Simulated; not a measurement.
Records of electronic-structure calculations.

```xyz
2
Lattice="3.683 0.000 0.000 0.000 3.683 0.000 0.000 0.000 3.683" Properties=species:S:1:pos:R:3 pbc="T T T" subject="LiY (built on the sites of a database entry of ScAg): from the cell to its phonons" method="DFT PBEsol, scalar-relativistic, plane waves, PseudoDojo norm-conserving pseudopotentials" program="unnamed code" settings_of_one_run="cutoff 1006.82 eV, 10×10×10 k-mesh, 2×2×2 q-mesh, Methfessel-Paxton occupations, smearing width 0.15 eV" cost="5 runs, 75 s in all on 4 threads of Arm Neoverse V2, shared host (the runs of this entry)" notes="The structure was built from a prototype and need not be the compound’s stable phase. With no gap, or one that is small against the smearing, the frequencies hang on the k mesh and the smearing, most of all near Kohn anomalies. The starting cell was built on a prototype and not taken from a measurement, so the phase need not exist. The q mesh stands for a supercell only 7.4 Å across, so branches between the solved wavevectors are rough. These are harmonic frequencies at zero temperature: anharmonic shifts, linewidths and thermal expansion are left out." space_group_after_relaxation_within_0p01_a="Pm-3m" volume_per_atom="25.0 Å³" electronic_character="no gap on this mesh" highest_optical_mode_at_the_zone_centre_no_lo_to_term="331 cm⁻¹" lowest_optical_zone_centre_mode="331 cm⁻¹" lowest_mode_on_the_q_mesh_acoustic_modes_at_gamma_apart="64.3 cm⁻¹" highest_frequency_on_the_path_or_at_a_solved_wavevector="344 cm⁻¹" zero_point_energy_per_atom="35.4 meV" heat_capacity_at_300_k="22.8 J/(mol atoms K)" vibrational_entropy_at_300_k="33.8 J/(mol atoms K)" debye_temperature_second_moment="410 K" imaginary_modes_on_the_2x2x2_q_mesh="none"
Y     1.842    1.842    1.842
Li    0.000    0.000    0.000
```

[Logs are printed without paths, hosts, clocks, repeated set-up lines and the standing remarks that a program may print on its own settings, such as how far it seeks lower states.]

[Hosts, paths, dates, database ids (printed as entryN), source tags and the programs' standing remarks are cut or masked in the printed files.]
